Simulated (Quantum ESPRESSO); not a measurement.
# CoSn: parallel and opposed starts

A self-consistent run ends on one state, which hangs on the start. Several orders of CoSn are started in Quantum ESPRESSO and their energies compared.

Calculated with Quantum ESPRESSO 7.5; PBEsol; plane waves with GBRV 1.5 PBEsol potentials, no spin-orbit coupling.

**1. Starting point**

It takes space group P6/mmm (No. 191, hexagonal). The conventional cell has a = 5.246 Å, b = 5.246 Å, c = 4.188 Å, α = 90.00°, β = 90.00°, γ = 120.00°. Nearest to Co lie 6 Sn at 2.58 to 2.62 Å and 4 Co at 2.62 Å. Nearest to Sn lie 6 Co at 2.58 Å. Nearest to Sn lie 6 Co at 2.62 Å. Farther neighbours are not listed.

The cell comes from Materials Project 2023-11-01, a database of computed structures, and need not be the stable phase.

**2. Start 1: ferro +++**

The signs are those of the starting moments on the seeded atoms, the atoms that are given a moment.

File pw.in:

```
&CONTROL
  calculation = 'scf'
  prefix = 'pwscf'
  outdir = './tmp'
  pseudo_dir = './pseudo'
  disk_io = 'nowf'
/
&SYSTEM
  ibrav = 0
  nat = 6
  ntyp = 2
  ecutwfc = 40
  ecutrho = 280
  nbnd = 62
  occupations = 'smearing'
  smearing = 'fd'
  degauss = 0.00734986
  nspin = 2
  starting_magnetization(1) = 0.1176
  starting_magnetization(2) = 0
/
&ELECTRONS
  conv_thr = 1.2d-08
  electron_maxstep = 150
  mixing_beta = 0.3
/
ATOMIC_SPECIES
Co     58.9332 co_pbesol_v1.2.uspp.F.UPF
Sn    118.7100 sn_pbesol_v1.4.uspp.F.UPF
CELL_PARAMETERS angstrom
   5.2460399276    0.0000000000    0.0000000000
  -2.6230199638    4.5432038466    0.0000000000
   0.0000000000    0.0000000000    4.1875903000
ATOMIC_POSITIONS crystal
Co      0.0000000000    0.5000000000    0.0000000000
Co      0.5000000000    0.5000000000    0.0000000000
Co      0.5000000000    0.0000000000    0.0000000000
Sn      0.6666666700    0.3333333300    0.5000000000
Sn      0.3333333300    0.6666666700    0.5000000000
Sn      0.0000000000    0.0000000000    0.0000000000
K_POINTS automatic
6 6 6 0 0 0
```

The run is started by

```console
OMP_NUM_THREADS=1 mpirun -n 4 pw.x -nk 4 -in pw.in > pw.out
```

Log:

```text
Program PWSCF v.7.5 starts

     Message from routine setup:
     using ibrav=0 with symmetry is DISCOURAGED, use correct ibrav instead

     K-points division:     npool     =       4
     Subspace diagonalization in iterative solution of the eigenvalue problem:

     G-vector sticks info
     --------------------
     sticks:   dense  smooth     PW     G-vecs:    dense   smooth      PW
     Sum        1891    1069    313                53269    23023    3737

     Using Slab Decomposition

     bravais-lattice index     =            0
     lattice parameter (alat)  =       9.9136  a.u.
     unit-cell volume          =     673.5264 (a.u.)^3
     number of atoms/cell      =            6
     number of atomic types    =            2
     number of electrons       =        93.00
     number of Kohn-Sham states=           62
     kinetic-energy cutoff     =      40.0000  Ry
     charge density cutoff     =     280.0000  Ry
     scf convergence threshold =      1.2E-08
     mixing beta               =       0.3000
     number of iterations used =            8  plain     mixing
     Exchange-correlation= SLA  PW   PSX  PSC
                           (   1   4  10   8   0   0   0)

     celldm(1)=   9.913579  celldm(2)=   0.000000  celldm(3)=   0.000000
     celldm(4)=   0.000000  celldm(5)=   0.000000  celldm(6)=   0.000000

     crystal axes: (cart. coord. in units of alat)
               a(1) = (   1.000000   0.000000   0.000000 )
               a(2) = (  -0.500000   0.866025   0.000000 )
               a(3) = (   0.000000   0.000000   0.798238 )

     reciprocal axes: (cart. coord. in units 2 pi/alat)
               b(1) = (  1.000000  0.577350 -0.000000 )
               b(2) = (  0.000000  1.154701  0.000000 )
               b(3) = (  0.000000 -0.000000  1.252759 )

     PseudoPot. # 1 for Co read from file:
     co_pbesol_v1.2.uspp.F.UPF
     Pseudo is Ultrasoft + core correction, Zval = 17.0
     Generated by new atomic code, or converted to UPF format
     Using radial grid of  863 points,  6 beta functions with:
                l(1) =   0
                l(2) =   0
                l(3) =   1
                l(4) =   1
                l(5) =   2
                l(6) =   2
     Q(r) pseudized with  8 coefficients,  rinner =    1.200   1.200   1.200
                                                       1.200   1.200

     PseudoPot. # 2 for Sn read from file:
     sn_pbesol_v1.4.uspp.F.UPF
     Pseudo is Ultrasoft + core correction, Zval = 14.0
     Generated by new atomic code, or converted to UPF format
     Using radial grid of  891 points,  6 beta functions with:
                l(1) =   0
                l(2) =   0
                l(3) =   1
                l(4) =   1
                l(5) =   2
                l(6) =   2
     Q(r) pseudized with  8 coefficients,  rinner =    1.350   1.350   1.350
                                                       1.350   1.350

     atomic species   valence    mass     pseudopotential
     Co               17.00    58.93320     Co( 1.00)
     Sn               14.00   118.71000     Sn( 1.00)

     Starting magnetic structure
     atomic species   magnetization
     Co              0.118
     Sn              0.000

     24 Sym. Ops., with inversion, found

   Cartesian axes

     site n.     atom                  positions (alat units)
         1        Co     tau(   1) = (  -0.2500000   0.4330127   0.0000000  )
         2        Co     tau(   2) = (   0.2500000   0.4330127   0.0000000  )
         3        Co     tau(   3) = (   0.5000000   0.0000000   0.0000000  )
         4        Sn     tau(   4) = (   0.5000000   0.2886751   0.3991192  )
         5        Sn     tau(   5) = (  -0.0000000   0.5773503   0.3991192  )
         6        Sn     tau(   6) = (   0.0000000   0.0000000   0.0000000  )

     number of k points=    28  Fermi-Dirac smearing, width (Ry)=  0.0073
                       cart. coord. in units 2pi/alat
        k(    1) = (   0.0000000   0.0000000   0.0000000), wk =   0.0046296
        k(    2) = (   0.0000000   0.0000000   0.2087931), wk =   0.0092593
        k(    3) = (   0.0000000   0.0000000   0.4175862), wk =   0.0092593
        k(    4) = (   0.0000000   0.0000000  -0.6263793), wk =   0.0046296
        k(    5) = (   0.0000000   0.1924501   0.0000000), wk =   0.0277778
        [... 23 further k-points ...]

     Dense  grid:    53269 G-vectors     FFT dimensions: (  54,  54,  45)

     Smooth grid:    23023 G-vectors     FFT dimensions: (  40,  40,  32)

     Check: negative core charge=   -0.000020
     Generating pointlists ...
     new r_m :   0.2032 (alat units)  2.0143 (a.u.) for type    1
     new r_m :   0.2032 (alat units)  2.0143 (a.u.) for type    2

     Initial potential from superposition of free atoms

     starting charge      86.9999, renormalised to      93.0000
     Starting wfcs are   66 randomized atomic wfcs

     Self-consistent Calculation

     iteration #  1     ecut=    40.00 Ry     beta= 0.30
     Davidson diagonalization with overlap
     ethr =  1.00E-02,  avg # of iterations =  6.7

     total energy              =   -1349.44694575 Ry
     estimated scf accuracy    <      68.32068558 Ry

     total magnetization       =     2.12 Bohr mag/cell
     absolute magnetization    =     2.30 Bohr mag/cell

     iteration #  2     ecut=    40.00 Ry     beta= 0.30
     Davidson diagonalization with overlap
     ethr =  1.00E-02,  avg # of iterations =  3.0

     total energy              =   -1369.71459145 Ry
     estimated scf accuracy    <      47.88040017 Ry

     total magnetization       =     0.29 Bohr mag/cell
     absolute magnetization    =     0.35 Bohr mag/cell

     iteration #  3     ecut=    40.00 Ry     beta= 0.30
     Davidson diagonalization with overlap
     ethr =  1.00E-02,  avg # of iterations =  2.0

     total energy              =   -1370.06794009 Ry
     estimated scf accuracy    <       6.48303697 Ry

     total magnetization       =     0.80 Bohr mag/cell
     absolute magnetization    =     1.22 Bohr mag/cell

     [... further iterations left out ...]

     iteration # 16     ecut=    40.00 Ry     beta= 0.30
     Davidson diagonalization with overlap
     ethr =  1.55E-09,  avg # of iterations =  3.8

     total energy              =   -1371.60547353 Ry
     estimated scf accuracy    <       0.00000246 Ry

     total magnetization       =    -0.01 Bohr mag/cell
     absolute magnetization    =     0.02 Bohr mag/cell

     iteration # 17     ecut=    40.00 Ry     beta= 0.30
     Davidson diagonalization with overlap
     ethr =  1.55E-09,  avg # of iterations =  2.6

     total energy              =   -1371.60547720 Ry
     estimated scf accuracy    <       0.00000008 Ry

     total magnetization       =     0.00 Bohr mag/cell
     absolute magnetization    =     0.00 Bohr mag/cell

     iteration # 18     ecut=    40.00 Ry     beta= 0.30
     Davidson diagonalization with overlap
     ethr =  8.48E-11,  avg # of iterations =  2.4

     total energy              =   -1371.60547729 Ry
     estimated scf accuracy    <       0.00000001 Ry

     total magnetization       =     0.00 Bohr mag/cell
     absolute magnetization    =     0.00 Bohr mag/cell

     iteration # 19     ecut=    40.00 Ry     beta= 0.30
     Davidson diagonalization with overlap
     ethr =  1.59E-11,  avg # of iterations =  2.4

     Magnetic moment per site  (integrated on atomic sphere of radius R)
     atom   1 (R=0.203)  charge= 15.9152  magn= -0.0001
     atom   2 (R=0.203)  charge= 15.9152  magn= -0.0001
     atom   3 (R=0.203)  charge= 15.9152  magn= -0.0001
     atom   4 (R=0.203)  charge= 11.2402  magn=  0.0000
     atom   5 (R=0.203)  charge= 11.2402  magn=  0.0000
     atom   6 (R=0.203)  charge= 11.1765  magn=  0.0000

     End of self-consistent calculation

     [... lines left out ...]
     the Fermi energy is    14.9527 ev

!    total energy              =   -1371.60547731 Ry
     estimated scf accuracy    <          2.1E-09 Ry
     smearing contrib. (-TS)   =      -0.01171628 Ry
     internal energy E=F+TS    =   -1371.59376102 Ry

     The total energy is F=E-TS. E is the sum of the following terms:
     one-electron contribution =    -792.85026074 Ry
     hartree contribution      =     460.97116087 Ry
     xc contribution           =    -225.24411967 Ry
     ewald contribution        =    -814.47054149 Ry

     total magnetization       =    -0.00 Bohr mag/cell
     absolute magnetization    =     0.00 Bohr mag/cell

     convergence has been achieved in  19 iterations

=------------------------------------------------------------------------------=
   JOB DONE.
=------------------------------------------------------------------------------=
```

Wall time 67 s (4 MPI ranks of Intel Xeon Platinum 8488C (Sapphire Rapids), shared host); peak memory 0.65 GiB; 4.4 min of CPU time.

Spin moment in the atom's sphere by atom:

```
atom  spin moment in the atom's sphere (μB)
 Co1                                -0.0001
 Co2                                -0.0001
 Co3                                -0.0001
 Sn4                                 0.0000
 Sn5                                 0.0000
 Sn6                                 0.0000
```

Numbers from this step:

```yaml
smearing_term_ts: 0.1594 eV
magnetization: 0 μB
absolute_magnetization: 0 μB
final_state: non-magnetic
```

[end of part 1 of 2]

[Logs and program files are shortened in this print: banners, set-up blocks, solver, clock and traceback lines can be left out without a mark of their own.]

[Logs are printed without paths, hosts, clocks, repeated set-up lines and the standing remarks that a program may print on its own settings, such as how far it seeks lower states.]

[Hosts, paths, dates, database ids (printed as entryN), source tags and the programs' standing remarks are cut or masked in the printed files.]

[Where a cell is said to come from a database of computed structures, the database is the Materials Project.]
